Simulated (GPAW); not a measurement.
# O K ELNES/XANES of Zn2P2O7 (C2/m) from DFT

How do site, polarisation and core hole shape the O K edge of Zn2P2O7 (C2/m)?

Calculated with GPAW 26.7.0; X-ray absorption from dipole matrix elements to empty bands, plane-wave PAW LDA.

## Step 1: Starting point

It takes space group C2/m (No. 12, monoclinic). The conventional cell has a = 6.653 Å, b = 8.389 Å, c = 4.558 Å, α = 90.00°, β = 104.75°, γ = 90.00°. Nearest to Zn lie 6 O at 2.05 to 2.35 Å. P has 4 O at 1.53 to 1.59 Å nearest. Nearest to O lie 1 P at 1.54 Å and 2 Zn at 2.09 Å. Nearest to O lie 2 P at 1.59 Å. Nearest to O lie 1 P at 1.53 Å and 2 Zn at 2.05 to 2.35 Å. Farther neighbours and most contacts between anions are not listed.

Structure file:

```cif
data_structure
_symmetry_space_group_name_H-M 'C2/m'
_symmetry_Int_Tables_number 12
_cell_length_a 6.6525
_cell_length_b 8.3886
_cell_length_c 4.5585
_cell_angle_alpha 90.000
_cell_angle_beta 104.746
_cell_angle_gamma 90.000
_cell_volume 246.01
loop_
_atom_site_label
_atom_site_type_symbol
_atom_site_symmetry_multiplicity
_atom_site_Wyckoff_symbol
_atom_site_fract_x
_atom_site_fract_y
_atom_site_fract_z
_atom_site_occupancy
Zn1 Zn 4 h 0.50000 0.80934 0.50000 1
P1 P 4 i 0.21455 0.00000 0.90708 1
O1 O 4 i 0.61989 0.00000 0.78722 1
O2 O 2 a 0.00000 0.00000 0.00000 1
O3 O 8 j 0.77813 0.84793 0.27708 1
```

## Step 2: Ground state of the crystal

The ground state comes first: it tells whether the system has a gap, which decides how the excited electron is treated.

File scf.py:

```python
import numpy as np
from ase import Atoms
from ase.parallel import parprint, paropen
from gpaw import GPAW, PW, FermiDirac, Mixer, MixerDif, setup_paths
from gpaw.test import gen
setup_paths.insert(0, '.')
gen('O', name='nch1s', xcname='LDA', corehole=(1, 0, 0), write_xml=True)
from gpaw.mpi import world
world.barrier()

atoms = Atoms('Zn2P2O7',
    cell=[[3.326265, -4.194315, 0],
     [3.326265, 4.194315, 0],
     [-1.160289, 0, 4.408351]],
    scaled_positions=[[0.690655, 0.309345, 0.5],
     [0.309345, 0.690655, 0.5],
     [0.214549, 0.214549, 0.907076],
     [0.785451, 0.785451, 0.092924],
     [0.619886, 0.619886, 0.78722],
     [0, 0, 0],
     [0.380114, 0.380114, 0.21278],
     [0.930197, 0.626059, 0.277078],
     [0.373941, 0.069803, 0.722922],
     [0.069803, 0.373941, 0.722922],
     [0.626059, 0.930197, 0.277078]],
    pbc=True)
atoms.calc = calc = GPAW(legacy_gpaw=True, mode=PW(500), xc='LDA', setups={4: 'nch1s'},
    kpts={'size': (5, 5, 6), 'gamma': True}, occupations=FermiDirac(0.05),
    charge=0, mixer=Mixer(0.1, 5, 50), maxiter=150,
    convergence={'density': 0.0001}, txt='scf.txt')
energy = atoms.get_potential_energy() + calc.get_reference_energy()
ef = calc.get_fermi_level()
out = dict(energy=energy, fermi=ef, forces=atoms.get_forces().tolist())
parprint(f'all-electron energy {energy:.4f} eV, Fermi level {ef:.4f} eV')
ev = np.array([[calc.get_eigenvalues(k, s) for k in range(len(calc.get_ibz_k_points()))] for s in range(calc.get_number_of_spins())])
out['homo'], out['lumo'], out['counts'] = ev[ev < ef].max(), ev[ev > ef].min(), sorted(set((ev < ef).sum((0, 2)).tolist()))
out['filled'] = (ev[:, 0] < ef).sum(1).tolist()
import json
with paropen('out.json', 'w') as f:
    json.dump(out, f)
```

Launch:

```sh
> OMP_NUM_THREADS=1 mpirun -n 4 gpaw python scf.py
```

Numbers of over 12 decimals in the logs are rounded to 6 here.

Log:

```text
Input parameters:
  convergence: {density: 0.0001}
  kpts: {gamma: True,
         size: (5, 5, 6)}
  maxiter: 150
  mixer: {backend: pulay,
          beta: 0.1,
          method: separate,
          nmaxold: 5,
          weight: 50}
  mode: {ecut: 500.0,
         name: pw}
  occupations: {fixmagmom: False,
                name: fermi-dirac,
                width: 0.05}
  setups: {4: nch1s}

Initialize ...

[... PAW data sets ...]

Reference energy: -130316.371501  # eV

Spin-paired calculation

[... convergence settings ...]
Symmetries present (total): 2
  [... symmetry matrices ...]

150 k-points: 5 x 5 x 6 Monkhorst-Pack grid + [0.000000,0.000000,1/12]
48 k-points in the irreducible part of the Brillouin zone
       k-points in crystal coordinates                weights
   0:     0.00000000    0.00000000    0.00000000          1/150
   1:     0.00000000    0.00000000    0.16666667          2/150
   2:     0.00000000    0.00000000    0.33333333          2/150
   3:     0.00000000    0.00000000    0.50000000          1/150
   4:     0.20000000   -0.20000000    0.00000000          2/150
   5:     0.20000000   -0.20000000    0.16666667          4/150
   6:     0.20000000   -0.20000000    0.33333333          4/150
   7:     0.20000000   -0.20000000    0.50000000          2/150
   8:     0.20000000    0.00000000   -0.33333333          4/150
   9:     0.20000000    0.00000000   -0.16666667          4/150
          ...
  47:     0.40000000    0.40000000    0.50000000          2/150

Wave functions: Plane wave expansion
  Cutoff energy: 500.000 eV
  Number of coefficients (min, max): 3102, 3137
  Pulay-stress correction: 0.000000 eV/Ang^3 (de/decut=0.000000)
  Using FFTW library
  Wavefunction extrapolation:
    Improved wavefunction reuse through dual PAW basis

Occupation numbers: Fermi-Dirac:
  width: 0.0500  # eV

Eigensolver
   Davidson(niter=2)

Densities:
  Coarse grid: 28*28*24 grid
  Fine grid: 56*56*48 grid
  Total Charge: 0.000000

Density mixing:
  Method: separate
  Backend: pulay
  Linear mixing parameter: 0.1
  old densities: 5
  Width of damping distribution: 1.1
  Damping of long wavelength oscillations: 50

[... Hamiltonian set-up ...]
Number of atoms: 11
Number of atomic orbitals: 54
Number of bands in calculation: 50
Number of valence electrons: 76
Bands to converge: occupied

... initialized

Initializing position-dependent things.

Density initialized from atomic densities
Creating initial wave functions:
  50 bands from LCAO basis set

         PO     O
         O     Zn
                    O
             OZn
        O          OP

Atomic positions and initial magnetic moments

Positions:
   0 Zn     2.746120   -1.599334    2.204175    ( 0.0000,  0.0000,  0.0000)
   1 Zn     2.746120    1.599334    2.204175    ( 0.0000,  0.0000,  0.0000)
   2 P      0.374823   -0.000000    3.998709    ( 0.0000,  0.0000,  0.0000)
   3 P      5.117418   -0.000000    0.409642    ( 0.0000,  0.0000,  0.0000)
   4 O      3.210408    0.000000    3.470342    ( 0.0000,  0.0000,  0.0000)
   5 O      0.000000    0.000000    0.000000    ( 0.0000,  0.0000,  0.0000)
   6 O      2.281833    0.000000    0.938009    ( 0.0000,  0.0000,  0.0000)
   7 O      4.855029   -1.275651    1.221457    ( 0.0000,  0.0000,  0.0000)
   8 O      0.637212   -1.275651    3.186894    ( 0.0000,  0.0000,  0.0000)
   9 O      0.637212    1.275651    3.186894    ( 0.0000,  0.0000,  0.0000)
  10 O      4.855029    1.275651    1.221457    ( 0.0000,  0.0000,  0.0000)

Unit cell:
           periodic     x           y           z      points  spacing
  1. axis:    yes    3.326265   -4.194315    0.000000    28     0.1823
  2. axis:    yes    3.326265    4.194315    0.000000    28     0.1823
  3. axis:    yes   -1.160289    0.000000    4.408351    24     0.1837

  Lengths:   5.353160   5.353160   4.558490
  Angles:   99.100011  99.100011 103.168262

Effective grid spacing dv^(1/3) = 0.1870

iter:   1   -84.404577
iter:   2   -80.786189   -0.34  -0.87
iter:   3   -76.539429   -0.57  -0.97
iter:   4   -76.612137   -1.38  -1.36
iter:   5   -76.458891   -2.08  -1.56
iter:   6   -76.421666   -3.32  -2.17
iter:   7   -76.416411   -3.52  -2.42
iter:   8   -76.416203c  -4.23  -2.76
iter:   9   -76.416344c  -3.86  -2.92
iter:  10   -76.415028c  -4.53  -2.94
iter:  11   -76.414994c  -5.16  -3.32
iter:  12   -76.414952c  -5.97  -3.51
iter:  13   -76.414943c  -6.39  -3.64
iter:  14   -76.414939c  -7.19  -4.12c
iter:  15   -76.414938c  -7.09  -4.24c
iter:  16   -76.414938c  -8.47c -4.76c

Converged after 16 iterations.

Dipole moment: (0.000000, -0.000000, 0.000000) |e|*Ang

Energy contributions relative to reference atoms: (reference = -130316.371501)

Kinetic:        +63.141976
Potential:      -50.619071
External:        +0.000000
XC:             -88.835633
Entropy (-ST):   -0.000000
Local:           -0.102210
SIC:             +0.000000
--------------------------
Free energy:    -76.414938
Extrapolated:   -76.414938

Showing only first 2 kpts
 Kpt  Band  Eigenvalues  Occupancy
  0    36      2.43675    2.00000
  0    37      2.65240    2.00000
  0    38      6.65559    0.00000
  0    39      9.72712    0.00000

  1    36      2.50289    2.00000
  1    37      2.68277    2.00000
  1    38      7.11703    0.00000
  1    39      9.69103    0.00000

Fermi level: 4.28239

Gap: 3.500 eV
Transition (v -> c):
  (s=0, k=3, n=37, [0.00, 0.00, 0.50]) -> (s=0, k=0, n=38, [0.00, 0.00, 0.00])
Direct/indirect transitions are different
Direct gap: 4.003 eV
Transition at: (s=0, k=0, n=37, [0.00, 0.00, 0.00])

Forces in eV/Ang:
  0 Zn   -0.00000    0.07302   -0.00000
  1 Zn   -0.00000   -0.07302   -0.00000
  2 P    -0.03806    0.00000    0.01277
  3 P     0.03806    0.00000   -0.01277
  4 O    -0.23892    0.00000   -0.43470
  5 O     0.00000    0.00000    0.00000
  6 O     0.23892    0.00000    0.43470
  7 O     0.10190   -0.29910    0.27598
  8 O    -0.10190   -0.29910   -0.27598
  9 O    -0.10190    0.29910   -0.27598
 10 O     0.10190    0.29910    0.27598
Scalar-relativistic atomic LDA calculation for O (Oxygen, Z=8)
Core hole in 1s state (1s occupation: 2.0)
300 radial gridpoints.
|------------------------------------------------|
|------------------------------------------------|
[... the atom generator's iteration count ...]

Energy contributions:
-------------------------
Kinetic:      +74.266897
XC:            -7.772280
Potential:   -141.018865
-------------------------
Total:        -74.524248

state      eigenvalue         ekin         rmax
-----------------------------------------------
1s^2.0 :   -18.772897    28.821965        0.130
2s^2.0 :    -0.872866     3.204810        0.874
2p^4.0 :    -0.337925     2.553337        0.813
-----------------------------------------------
(units: Bohr and Hartree)

Generating PAW setup
Kinetic energy of the core from tauc = 57.689706
Cutoffs:
rc(s)=1.300
rc(p)=1.130
rc(d)=1.170
rc(vbar)=1.300
rc(comp)=1.260
rc(nct)=1.300

Kinetic energy of the core states: 57.643930
Charge: 0.0
Core electrons: 2.0
Valence electrons: 6.0
Pseudo-core charge: 0.000776
Shape function alpha=6.299
Pseudo-electron charge 5.666261
state    eigenvalue         norm
--------------------------------
2s(2) :    -0.872866     1.079797
*s    :     0.127134
2p(4) :    -0.337925     0.876472
*p    :     0.662075
*d    :     0.000000
--------------------------------

Diagonalizing with gridspacing h=0.050

state   all-electron     PAW
-------------------------------
2s:      -0.872866    -0.873954
2p:      -0.337925    -0.341740
*d:                    0.050276
*f:                    0.077289
-------------------------------
all-electron energy -130392.7864 eV, Fermi level 4.2824 eV
```

It took 52 s on 4 MPI ranks of Arm Neoverse V1, shared host; peak memory 0.27 GiB; 3.4 min of CPU time.

The mesh shows a gap of 3.50 eV, so the hole is first treated in a charged cell, without the excited electron.

## Step 3: Spectrum without a core hole, O atom 5

Without a hole the spectrum is the empty density of states of the right symmetry on the absorber, weighted by matrix elements. It needs only the small cell and serves as the baseline. The data set with a hole of occupation 0 only carries the core orbital.

The absorber has 1 P at 1.54 Å (terminal, site symmetry m).

File xas.py:

```python
import numpy as np
from ase import Atoms
from ase.parallel import parprint, paropen
from gpaw import GPAW, PW, FermiDirac, Mixer, MixerDif, setup_paths
from gpaw.test import gen
setup_paths.insert(0, '.')
gen('O', name='nch1s', xcname='LDA', corehole=(1, 0, 0), write_xml=True)
from gpaw.mpi import world
world.barrier()

atoms = Atoms('Zn2P2O7',
    cell=[[3.326265, -4.194315, 0],
     [3.326265, 4.194315, 0],
     [-1.160289, 0, 4.408351]],
    scaled_positions=[[0.690655, 0.309345, 0.5],
     [0.309345, 0.690655, 0.5],
     [0.214549, 0.214549, 0.907076],
     [0.785451, 0.785451, 0.092924],
     [0.619886, 0.619886, 0.78722],
     [0, 0, 0],
     [0.380114, 0.380114, 0.21278],
     [0.930197, 0.626059, 0.277078],
     [0.373941, 0.069803, 0.722922],
     [0.069803, 0.373941, 0.722922],
     [0.626059, 0.930197, 0.277078]],
    pbc=True)
atoms.calc = calc = GPAW(legacy_gpaw=True, mode=PW(500), xc='LDA', setups={4: 'nch1s'},
    kpts={'size': (5, 5, 6), 'gamma': True}, occupations=FermiDirac(0.02),
    charge=0, mixer=Mixer(0.1, 5, 50), maxiter=150,
    convergence={'density': 0.0001}, txt='scf.txt')
energy = atoms.get_potential_energy() + calc.get_reference_energy()
ef = calc.get_fermi_level()
out = dict(energy=energy, fermi=ef, forces=atoms.get_forces().tolist())
parprint(f'all-electron energy {energy:.4f} eV, Fermi level {ef:.4f} eV')
ev = np.array([[calc.get_eigenvalues(k, s) for k in range(len(calc.get_ibz_k_points()))] for s in range(calc.get_number_of_spins())])
out['homo'], out['lumo'], out['counts'] = ev[ev < ef].max(), ev[ev > ef].min(), sorted(set((ev < ef).sum((0, 2)).tolist()))
out['filled'] = (ev[:, 0] < ef).sum(1).tolist()

from ase.units import Ha
from gpaw.xas import dipole_matrix_elements
nb = int(calc.get_number_of_electrons() / 2) + 76
top, nb = nb, nb + 8 + nb // 12
nscf = calc.fixed_density(kpts={'size': (4, 4, 4), 'gamma': True}, nbands=nb,
    convergence={'bands': top, 'eigenstates': 1e-5}, maxiter=60, txt='nscf.txt')
cell = atoms.cell.array
ops = [cell.T @ U.T @ np.linalg.inv(cell.T) for U in nscf.wfs.kd.symmetry.op_scc]
filled = [38]  # bands filled in the ground state, by spin
E = np.arange(-25, 34, 0.1)
fwhm = np.interp(E, [4, 25], [0.9, 3.5])
Y, X, zero, highest = 0, 0, 1e9, 1e9
for spin in range(nscf.get_number_of_spins()):
    wfs = nscf.wfs
    A = dipole_matrix_elements(wfs.setups[4])
    eps = np.zeros((wfs.kd.nibzkpts, nb))
    d = np.zeros((3, A.shape[1], wfs.kd.nibzkpts, nb), complex)
    for kpt in wfs.kpt_u:
        if kpt.s == spin and 4 in kpt.P_ani:
            eps[kpt.k] = kpt.eps_n * Ha
            d[:, :, kpt.k] = (kpt.weight * wfs.nspins / 2) ** 0.5 * np.inner(A, kpt.P_ani[4])
    world.sum(eps)
    world.sum(d)
    T = np.einsum('amkn,bmkn->abkn', d, d.conj()).real
    T = sum(np.einsum('ai,ijkn,bj->abkn', R, T, R) for R in ops) / len(ops)
    empty = np.ones_like(eps, bool) & (np.arange(nb) >= filled[spin])
    zero, highest = min(zero, eps[empty].min()), min(highest, eps[:, top - 1].min())
    lines = [(eps, T, empty)] if spin == 0 else lines + [(eps, T, empty)]
for eps, T, empty in lines:
    f = np.einsum('aakn->akn', T).reshape(3, -1)
    x = eps.ravel() - zero
    w = np.interp(x, E, fwhm) / 2.35482
    g = np.exp(-0.5 * ((E[:, None] - x) / w) ** 2) / (w * (2 * np.pi) ** 0.5)
    Y = Y + (f * empty.ravel()) @ g.T
    X = X + (f * ~empty.ravel()) @ g.T
out.update(E=E.round(2).tolist(), xas=Y.tolist(), xes=X.tolist(), zero=zero, valid=highest - zero, nk=len(eps), nb=nb)
for i in range(0, len(E), 10):
    parprint(f'{E[i]:7.2f}', *(f'{v:10.3e}' for v in Y[:, i]))
import json
with paropen('out.json', 'w') as f:
    json.dump(out, f)
```

Launch:

```sh
> OMP_NUM_THREADS=1 mpirun -n 4 gpaw python xas.py
```

Log:

```text
Input parameters:
  convergence: {density: 0.0001}
  kpts: {gamma: True,
         size: (5, 5, 6)}
  maxiter: 150
  mixer: {backend: pulay,
          beta: 0.1,
          method: separate,
          nmaxold: 5,
          weight: 50}
  mode: {ecut: 500.0,
         name: pw}
  occupations: {fixmagmom: False,
                name: fermi-dirac,
                width: 0.02}
  setups: {4: nch1s}

Initialize ...

[...]
*p    :     0.662075
*d    :     0.000000
--------------------------------

Diagonalizing with gridspacing h=0.050

state   all-electron     PAW
-------------------------------
2s:      -0.872866    -0.873954
2p:      -0.337925    -0.341740
*d:                    0.050276
*f:                    0.077289
-------------------------------
all-electron energy -130392.7864 eV, Fermi level 4.0824 eV
[...]
32.00  6.592e-05  7.093e-05  8.183e-05
  33.00  6.286e-05  6.942e-05  7.809e-05
[key lines of the parts left out:]
Converged after 16 iterations.
Dipole moment: (-0.000000, -0.000000, 0.000000) |e|*Ang
Free energy:    -76.414938
Fermi level: 4.08239
```

The job ended after 1.7 min (4 MPI ranks; peak memory 0.38 GiB; 6.7 min of CPU time).

The O K spectrum, O atom 5, no core hole (energy from the lowest empty level; intensity scaled to a mean of 1 over the first 20 eV; polarised curves are means over the symmetry-equivalent atoms):

```tsv
E (eV)	isotropic	ε ∥ x	ε ∥ y	ε ∥ z
-2.0	0.00	0.00	0.00	0.00
-1.4	0.00	0.00	0.00	0.00
-0.8	0.00	0.00	0.00	0.00
-0.2	0.00	0.00	0.00	0.00
0.4	0.03	0.02	0.04	0.04
1.0	0.14	0.07	0.17	0.18
1.6	0.40	0.10	0.57	0.52
2.2	0.81	0.14	1.41	0.89
2.8	0.64	0.10	1.33	0.50
3.4	0.41	0.36	0.61	0.26
4.0	0.63	0.89	0.50	0.50
4.6	1.10	1.34	0.94	1.01
5.2	1.58	1.54	1.28	1.91
5.8	1.97	1.65	1.68	2.57
6.4	1.92	1.53	1.90	2.33
7.0	1.81	1.53	2.05	1.85
7.6	1.78	1.56	2.04	1.73
8.2	2.01	1.67	2.10	2.25
8.8	2.22	1.59	2.16	2.90
9.4	2.12	1.45	2.00	2.92
10.0	1.78	1.40	1.63	2.30
10.6	1.38	1.39	1.28	1.49
11.2	1.13	1.39	1.11	0.89
11.8	1.01	1.29	1.09	0.65
12.4	0.92	1.07	1.10	0.59
13.0	0.83	0.88	1.02	0.59
13.6	0.79	0.86	0.92	0.60
14.2	0.76	0.88	0.83	0.57
14.8	0.68	0.83	0.73	0.49
15.4	0.59	0.73	0.63	0.41
16.0	0.54	0.66	0.56	0.38
16.6	0.52	0.66	0.51	0.40
17.2	0.52	0.67	0.44	0.44
17.8	0.52	0.67	0.38	0.50
18.4	0.52	0.66	0.34	0.56
19.0	0.53	0.65	0.32	0.62
19.6	0.55	0.64	0.32	0.68
20.2	0.56	0.64	0.33	0.71
20.8	0.57	0.63	0.34	0.73
21.4	0.56	0.61	0.35	0.72
22.0	0.56	0.59	0.37	0.71
22.6	0.56	0.58	0.39	0.71
23.2	0.57	0.58	0.41	0.72
23.8	0.59	0.58	0.44	0.75
24.4	0.63	0.59	0.48	0.81
25.0	0.68	0.61	0.53	0.89
25.6	0.73	0.63	0.61	0.96
26.2	0.79	0.66	0.70	1.01
26.8	0.84	0.69	0.79	1.04
27.4	0.88	0.72	0.86	1.04
28.0	0.90	0.76	0.90	1.03
28.6	0.90	0.79	0.91	1.01
29.2	0.90	0.81	0.88	0.99
29.8	0.88	0.82	0.85	0.97
30.4	0.86	0.81	0.82	0.96
31.0	0.84	0.78	0.80	0.94
```

Main maxima below 24 eV (height): 2.3 eV (0.83), 6.0 eV (1.99) and 8.9 eV (2.22). A K edge sees empty p states on the absorber.

The same matrix elements for filled bands give the O K emission of O atom 5 (ground-state approximation; energy from the lowest empty level, largest value 1):

```tsv
E (eV)	emission
-24.00	0.01
-23.25	0.01
-22.50	0.00
-21.75	0.02
-21.00	0.02
-20.25	0.00
-19.50	0.00
-18.75	0.00
-18.00	0.00
-17.25	0.00
-16.50	0.00
-15.75	0.00
-15.00	0.00
-14.25	0.02
-13.50	0.00
-12.75	0.00
-12.00	0.05
-11.25	0.21
-10.50	0.22
-9.75	0.32
-9.00	0.37
-8.25	0.40
-7.50	0.38
-6.75	0.47
-6.00	0.54
-5.25	0.75
-4.50	0.96
-3.75	0.60
-3.00	0.03
-2.25	0.00
-1.50	0.00
-0.75	0.00
0.00	0.00
0.75	0.00
1.50	0.00
2.25	0.00
3.00	0.00
```

Emission maxima: -4.2 eV (1.00).

[end of part 1 of 5]

[Banner, clock and machine lines of the logs are left out without a mark of their own.]

[Logs are printed without paths, hosts, clocks, repeated set-up lines and the standing remarks that a program may print on its own settings, such as how far it seeks lower states.]

[Hosts, paths, dates, database ids (printed as entryN), source tags and the programs' standing remarks are cut or masked in the printed files.]

[Lists of maxima count a maximum above −3 eV only where it reaches 4 % of the highest in the window and stands out from its surroundings by 2 % of it (1.5 % where it reaches 55 %); shoulders and weaker maxima are passed over, and of the rest the first, up to two pre-edge ones and the few strongest are named.]
